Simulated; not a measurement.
# MgIF: complex band structure, part 2 of 2

A new crystal, MgIF: structure, gap and complex bands. It is built by putting I for part of the F in the MgF2 structure of space group Pnnm, with the volume rescaled by atomic radii. The parent structure comes from the Materials Project.

PBEsol DFT, plane waves, PAW files (the session's first sound run).

So far, gap on the k-mesh (eV): 1.01 in steps 3, 4 and 6.

The structure was built from a prototype and need not be the compound's stable phase.

## Step 7: Band edges at another level, cutoff 500 eV

This step: r2SCAN DFT, plane waves, PAW files.

The edges again with r2SCAN, at the same atoms. Against that run the cutoff is 500 eV against 420.

input.yaml

```yaml
crystal:
  lattice:
    - [6.0005637513, 1.1437723786, 0.0]
    - [1.1661795025, 6.0035738639, 0.0]
    - [0.0, 0.0, 3.6454249344]
  atoms:
    - { symbol: Mg, position: [0.5, 0.5, 0.5] }
    - { symbol: Mg, position: [0.0, 0.0, 0.0] }
    - { symbol: F, position: [0.815769161, 0.184417167, 0.5] }
    - { symbol: F, position: [0.184230839, 0.815582833, 0.5] }
    - { symbol: I, position: [0.2965892538, 0.2964173536, 0.0] }
    - { symbol: I, position: [0.7034107462, 0.7035826464, 0.0] }
kpoints:
  mp_grid: { grid: [4, 4, 6] }
  band_path: { path: [VBM, CBM], npoints: 30 }
scf:
  occupations: { method: fixed }
hamiltonian:
  xc: r2scan
output:
  eigenvalues: true
```

Started as:

```sh
dft run input.yaml --threads 2 --pin off --max-ram 4096MiB --backend cpu --events-out ev --progress --plain --runs-dir out
```

Wall time 67 s (2 threads of Arm Neoverse V2, shared host); peak memory 0.67 GiB; 2.2 min of CPU time.

This step gave:

```
free energy        : -20535.5760 eV
Fermi energy       : 6.923 eV
gap on the k-mesh  : 1.744 eV
gap on path        : 1.744 eV, by band count; negative where bands overlap
direct gap on path : 2.199 eV
```

The electronic bands at the labelled points (eV, zero at the Fermi level (highest filled level under fixed occupations); v1 is the highest filled band, c1 the lowest empty one):

```tsv
point	v4	v3	v2	v1	c1	c2	c3	c4
VBM	-3.57	-3.27	-2.57	0.00	3.28	4.12	4.51	5.82
halfway	-3.18	-2.99	-2.53	-0.42	3.80	4.92	5.33	5.54
CBM	-2.94	-1.07	-0.84	-0.46	1.74	4.19	5.37	6.74
```

The searched edges give 1.74 eV, as on the mesh.

For the gap on the k-mesh, step 3 gave 1.01 eV; this run, with r2SCAN and cutoff 500 eV, gives 1.74 eV.

## Step 8: Complex bands at another level, cutoff 500 eV

This step: r2SCAN DFT, plane waves, PAW files; complex bands by layer matching along the plane's normal.

The complex bands at that level, over its own gap, at (0, 0) and (-0.5, -0.5).

input.yaml

```yaml
crystal:
  lattice:
    - [3.645424934, 0.0, 0.0]
    - [0.0, 6.108598905, 0.0]
    - [0.0, 2.269662262, 5.679041027]
  atoms:
    - { symbol: Mg, position: [0.5, 0.5, 0.5] }
    - { symbol: Mg, position: [0.0, 0.0, 0.0] }
    - { symbol: F, position: [0.5, 0.815769161, 0.184417167] }
    - { symbol: F, position: [0.5, 0.184230839, 0.815582833] }
    - { symbol: I, position: [0.0, 0.2965892538, 0.2964173536] }
    - { symbol: I, position: [0.0, 0.7034107462, 0.7035826464] }
kpoints:
  mp_grid: { grid: [6, 4, 4] }
scf:
  occupations: { method: fixed }
hamiltonian:
  xc: r2scan
output:
  eigenvalues: true
  transmission:
    leads: [[0, 0]]
    kpoints: [[0.0, 0.0], [-0.5, -0.5]]
    e_range: [-1.0, 2.74]
    de: 0.06
```

The job ended after 50 s (2 threads; peak memory 0.91 GiB).

This step gave:

```yaml
level_to_which_the_leads_are_filled: 0.8721 eV from the Fermi level
decay_constant_at_the_filling_level_zone_centre: 0.2240 Å⁻¹
decay_constant_at_the_filling_level_slowest_listed_point: 0.224 Å⁻¹
```

K parallel (0, 0); values up to 1.5 1/Å, a degenerate pair printed once or twice; energies at which all values exceed this have no row. Im kz of the slowest decaying states against energy, zero at the highest filled level on the SCF mesh:

```tsv
energy (eV)	decay 1 (Å⁻¹)	decay 2 (Å⁻¹)	decay 3 (Å⁻¹)	decay 4 (Å⁻¹)
-1.00	0.379	1.13	1.25	1.40
-0.88	0.379	1.13	1.26	1.39
-0.70	0.130	0.379	1.12	1.26
-0.58	0.169	0.380	1.11	1.26
-0.40	0.186	0.204	0.382	1.10
-0.28	0.219	0.315	0.382	1.09
-0.10	0.234	0.383	0.423	1.08
0.02	0.240	0.383	0.472	1.07
0.20	0.244	0.382	0.528	1.06
0.32	0.244	0.381	0.557	1.05
0.50	0.241	0.378	0.593	1.03
0.62	0.237	0.376	0.613	1.02
0.80	0.228	0.371	0.639	1.01
0.92	0.219	0.367	0.653	1
1.10	0.203	0.361	0.672	0.984
1.22	0.188	0.356	0.682	0.974
1.40	0.159	0.347	0.696	0.957
1.52	0.132	0.341	0.704	0.945
1.70	0.0610	0.330	0.714	0.928
1.82	0.322	0.720	0.916	1.21
2.00	0.310	0.727	0.897	1.20
2.12	0.301	0.732	0.884	1.19
2.30	0.287	0.737	0.864	1.19
2.42	0.278	0.740	0.850	1.18
2.60	0.265	0.743	0.829	1.17
2.72	0.258	0.745	0.814	1.16
```

K parallel (-0.5, -0.5); values up to 1.5 1/Å, a degenerate pair printed once or twice; energies at which all values exceed this have no row. The Im kz of the slowest decaying states by energy, zero at the highest filled level on the SCF mesh:

```tsv
energy (eV)	decay 1 (Å⁻¹)	decay 2 (Å⁻¹)	decay 3 (Å⁻¹)	decay 4 (Å⁻¹)
-1.0000	0.431	0.579	1.05	1.19
-0.7600	0.440	0.577	1.05	1.18
-0.5200	0.446	0.574	1.05	1.18
-0.2200	0.450	0.567	1.05	1.18
0.0200	0.0526	0.450	0.560	1.05
0.2600	0.189	0.446	0.551	1.05
0.5000	0.263	0.438	0.540	1.05
0.7400	0.328	0.419	0.528	1.05
0.9800	0.392	0.513	1.06	1.15
1.2200	0.407	0.497	1.07	1.14
1.5200	0.421	0.473	1.09	1.13
1.7600	0.430	0.452	1.03	1.12
2.0000	0.427	0.437	0.996	1.11
2.2400	0.398	0.443	0.975	1.07
2.4800	0.364	0.447	0.962	0.977
```

At the listed wavevectors the last open channel is at -0.04 eV and the next at +1.76 eV on the grid. At +0.86 eV, the grid energy nearest the filling level (the middle of the gap on the SCF mesh), the slowest state at the listed wavevectors decays with κ = 0.224 Å⁻¹, its amplitude falling by e over 4.5 Å; the first such run, plane (001), gave 0.165 Å⁻¹ over as many of its listed wavevectors.

## Step 9: Outcome

```yaml
band_gap: 1.01 eV
least_decay_constant_at_mid_gap_normal_to_001: 0.165 Å⁻¹
least_decay_constant_at_mid_gap_normal_to_100: 0.165 Å⁻¹
least_decay_constant_on_a_mesh_normal_to_001: 0.164 Å⁻¹
least_decay_constant_r2scan: 0.224 Å⁻¹
```

With PBEsol, the slowest decay at the wavevectors tried is κ = 0.165 Å⁻¹, normal to (100). Through such a film the transmission near mid-gap falls as exp(−2κd), a factor of ten every 7.0 Å. The directions tried decay at nearly the same rate. A free electron under a barrier of half the gap would need a mass of 0.20 mₑ to decay at this rate. With r2SCAN the gap goes from 1.01 to 1.74 eV and the decay constant, over the first 2 listed wavevectors, from 0.165 to 0.224 Å⁻¹. The compound is made up by substitution; its stability against other phases and against distortions of the cell's symmetry was not tested. A semilocal functional narrows gaps, while spin-orbit coupling, left out here, narrows them in compounds of heavy elements, so the error in κ can go either way.

[Logs are printed without paths, hosts, clocks, repeated set-up lines and the standing remarks that a program may print on its own settings, such as how far it seeks lower states.]

[Hosts, paths, dates, database ids (printed as entryN), source tags and the programs' standing remarks are cut or masked in the printed files.]

[New means built here by substitution; the compound itself may be known and measured.]
